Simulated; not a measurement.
# In3GaP4 (In on 75 % of the Ga sites, one arrangement): spectral function in the small cell's zone, part 3 of 3

Wanted: the spectral function A(k,E) of In3GaP4 (In on 75 % of the Ga sites, one arrangement) along the parent's path. Spin–orbit coupling is left out of the bands unless a step names it.

DFT, LDA, plane-wave PAW, scalar-relativistic; PAW set soft_1.

So far: Starting point; Relaxation; Effective bands.

The structure was built from a prototype and need not be the compound's stable phase.

## Step 3: Effective bands (continued)

Shapes are the site's partial DOS without matrix elements, which overweights lines from ligand s bands. Intensity against emission energy less the core level's binding energy, zero at the valence-band maximum; read off at these points; 7 of 10 lines; values in % of the unpolarised maximum:

```csv
emission energy less the core level's binding energy (eV),Ga K-beta valence,"Ga K-beta valence, E along x","Ga K-beta valence, E along y","Ga K-beta valence, E along z",Ga L3-N1,P K-beta,"P K-beta, E along x"
-16.0,3.45,3.32,3.52,3.52,1.53,0.702,0.703
-15.0,5.04,4.82,5.14,5.14,2.45,1.78,1.78
-14.0,6.86,6.53,7.03,7.03,3.80,2.82,2.83
-13.0,9.66,9.13,9.93,9.93,6.60,1.40,1.40
-12.0,16.9,15.9,17.5,17.5,17.9,1.33,1.33
-11.0,31.7,30.1,32.6,32.6,37.1,2.32,2.31
-10.0,45.4,43.9,46.2,46.2,37.0,3.20,3.19
-9.8,45.8,44.3,46.6,46.6,33.9,3.18,3.17
-9.0,37.2,36.0,37.8,37.8,19.4,2.66,2.65
-8.0,22.9,22.4,23.2,23.2,15.9,3.39,3.37
-7.0,21.0,21.1,21.0,21.0,44.3,9.44,9.24
-6.0,28.9,28.5,29.1,29.1,99.3,32.8,33.1
-5.0,38.9,37.3,39.7,39.7,48.0,32.5,32.5
-4.0,60.7,59.4,61.3,61.3,25.6,34.0,34.0
-3.0,94.1,92.8,94.8,94.8,19.7,74.7,74.4
-2.5,99.9,98.3,101,101,16.2,90.8,90.7
-2.0,92.3,91.3,92.8,92.8,13.4,99.4,99.8
-1.0,55.8,57.0,55.2,55.2,6.76,79.1,79.1
0.0,26.3,26.9,26.0,26.0,2.74,25.6,25.3
1.0,13.1,13.3,13.0,13.0,1.62,5.71,5.68
```

Sums over each group's atoms; left-over states aren't shared out by site. Site centres, by row:

```csv
group,element,shell,occupied states,centre of occupied part (eV),centre up to the window's top (eV)
In1,In,5s,4.246,-6.273,-2.806
In1,In,5p,6.771,-4.667,-1.348
In1,In,4d,39.9,-14.04,-14.02
In2,In,5s,2.098,-6.331,-2.877
In2,In,5p,3.413,-4.702,-1.456
In2,In,4d,19.95,-14.01,-13.99
Ga6,Ga,4s,2.204,-7.045,-3.672
Ga6,Ga,4p,3.622,-4.921,-1.736
Ga6,Ga,3d,19.98,-14.74,-14.73
P9,P,3s,2.771,-9.294,-6.714
P9,P,3p,7.691,-2.91,-1.928
P10,P,3s,5.571,-9.356,-6.833
P10,P,3p,15.14,-2.989,-1.876
P13,P,3s,2.811,-9.388,-6.933
P13,P,3p,7.448,-3.035,-1.788
```

Shapes are the site's partial DOS without matrix elements, which overweights lines from ligand s bands. Emission peaks, by row:

```csv
line,energy (eV),height (%)
Ga K-beta valence,-9.824,45.87
Ga K-beta valence,-2.524,100
"Ga K-beta valence, E along x",-9.824,44.34
"Ga K-beta valence, E along x",-2.524,98.37
"Ga K-beta valence, E along y",-9.824,46.64
"Ga K-beta valence, E along y",-2.524,100.8
"Ga K-beta valence, E along z",-9.824,46.64
"Ga K-beta valence, E along z",-2.524,100.8
Ga L3-N1,-10.47,40.37
Ga L3-N1,-6.074,100
P K-beta,-5.574,37.67
P K-beta,-1.874,100
"P K-beta, E along x",-5.574,37.84
"P K-beta, E along x",-1.824,100.5
"P K-beta, E along y",-5.574,37.59
"P K-beta, E along y",-1.874,99.75
"P K-beta, E along z",-5.574,37.59
"P K-beta, E along z",-1.874,99.75
"P L2,3",-14.32,10.02
"P L2,3",-9.724,100
"P L2,3",-5.274,12.18
"P L2,3",-3.124,8.354
```

The spectra weight each projected shell by its atomic cross section (Dirac–Hartree–Slater) and angular factor, for unpolarised light with the analyser at 60° from the beam. Broadening, on top of any smearing of the DOS itself: a Gaussian of 0.3 eV and a Lorentzian of 0.05 eV plus 0.05 times the binding energy (full widths), Fermi edge at 300 K. Curves are cut 10 eV under the photon energy, above any shell that the free atom's threshold puts out of reach, or at the lower edge of the window: 11.2 eV at 21.2 eV, 16.7 eV at 150 eV, 16.7 eV at 1486.7 eV, 16.7 eV at 2150 eV and 16.7 eV at 5950 eV. Dipole terms alone, which is rough above 3 keV; no background, satellites or final-state effects.

Share of each shell in the spectrum's area (%), by photon energy:

```csv
shell,21.2 eV,150 eV,1486.7 eV,2150 eV,5950 eV
In 5s,0.2,0.7,1.4,2.1,7.2
In 5p,21.0,0.3,1.1,1.5,3.4
In 4d,0.0,12.5,78.6,79.7,72.2
Ga 4s,0.1,0.3,0.6,0.8,2.3
Ga 4p,7.2,0.2,0.3,0.4,0.5
Ga 3d,0.0,71.5,12.3,9.4,4.4
P 3s,4.3,4.0,3.7,4.5,8.6
P 3p,67.2,10.4,2.0,1.8,1.3
```

States with weight above 0.08 nearest the zero at L of the zone, within the window kept, -6.6 to 4.5 eV (levels that the program groups as degenerate share a row):

```csv
E (eV),"weight, total"
-6.00,0.50
-5.95,0.23
-1.22,0.47
-1.11,0.47
-1.06,0.48
-0.90,0.49
0.45,0.10
1.25,0.33
1.41,0.49
4.55,0.45
```

States with weight above 0.08 nearest the zero at Γ of the zone, within the window kept, -6.6 to 4.5 eV (levels that the program groups as degenerate share a row):

```csv
E (eV),"weight, total"
-0.06,0.90
-0.04,0.94
0.00,0.95
0.45,0.76
1.25,0.23
3.83,0.90
3.85,0.90
3.87,0.95
4.55,0.08
```

States with weight above 0.08 nearest the zero at X of the zone, within the window kept, -6.6 to 4.5 eV (levels that the program groups as degenerate share a row):

```csv
E (eV),"weight, total"
-5.90,0.50
-2.59,0.48
-2.50,0.48
-2.47,0.49
-2.38,0.50
1.27,0.18
1.55,0.49
1.63,0.31
1.88,0.49
2.08,0.47
```

States with weight above 0.08 nearest the zero at U of the zone, within the window kept, -6.6 to 4.5 eV (levels that the program groups as degenerate share a row):

```csv
E (eV),"weight, total"
-6.21,0.55
-5.78,0.35
-5.33,0.09
-3.55,0.96
-2.09,0.86
1.99,0.67
2.35,0.31
4.21,0.09
4.34,0.81
```

The largest force component on a free atom is 0.014 eV/Å, so the atoms are at rest for these settings too.

## Step 4: Outcome

- least gap of the main run, on its meshes and path: 0.45 eV
- valence top among the solved points: 0.00 eV, weight 0.95 at (0.00, 0.00, 0.00) of the small cell's zone
- conduction bottom among the solved points: 0.45 eV, weight 0.76 at (0.00, 0.00, 0.00) of the small cell's zone
- weight of the stored levels near the edges (6 eV each way at most) held by levels of under half a state: 33 %, in 11.7 levels a point
- strongest listed peak within 13 eV of the zero, at 1486.7 eV: 9.7 eV binding, mostly P 3s
- strongest listed peak within 13 eV of the zero, at 21.2 eV: 2.0 eV binding, mostly P 3p

**Reading.** In In3GaP4 (In on 75 % of the Ga sites, one arrangement), 50 % of the unfolded weight of the stored levels near the edges (6 eV each way at most) lies in levels of weight 0.8 or more, which follow one band of the small cell, and 33 % in levels under 0.5; close or degenerate levels can share a band's weight without a visible splitting, and the cell has a gap of 0.45 eV. At 21.2 eV the valence spectrum has its highest listed peaks within 10.8 eV at 1.1 eV (P 3p), 2.0 eV (P 3p), 2.8 eV (P 3p) and 5.7 eV (P 3p). At 1486.7 eV the valence spectrum has its highest listed peak within 13 eV at 9.7 eV (P 3s), and the deeper In 4d line at 14.2 eV is higher still (without the spin–orbit splitting that a measurement shows). The shell named is the one with most of the intensity, cross sections included, not always the one with most states there. Semilocal functionals put filled localised shells such as In 4d too near the top of the filled states. The spectra rest on a 4×4×4 mesh, so closely spaced maxima can be ripples of the mesh. Spin–orbit coupling is left out, which matters for the heavy atoms here. Semilocal Kohn–Sham gaps are too small. Point labels of the unfolded spectra are those of the small cell's ideal zone; band tables of other cells use their own zones, and a strained cell shifts the points a little. One cell of 16 atoms and one direction of each star were sampled; over many such cells the split levels would merge into broadened bands.

Wall times of the underlying runs (LDA, In3GaP4, 16 atoms, k-mesh 4×4×4, cutoff 420 eV), all on 4 threads of Arm Neoverse V1, shared host:

| run | wall time |
| --- | --- |
| relaxation of atoms | 39 s |
| SCF, states at listed k-points and DOS | 73 s |

[Logs are printed without paths, hosts, clocks, repeated set-up lines and the standing remarks that a program may print on its own settings, such as how far it seeks lower states.]

[Hosts, paths, dates, database ids (printed as entryN), source tags and the programs' standing remarks are cut or masked in the printed files.]

[Maps of the electrostatic potential energy from the program leave out the sawtooth potential of an applied field or a dipole correction, so their vacuum need not be flat; work functions include it.]
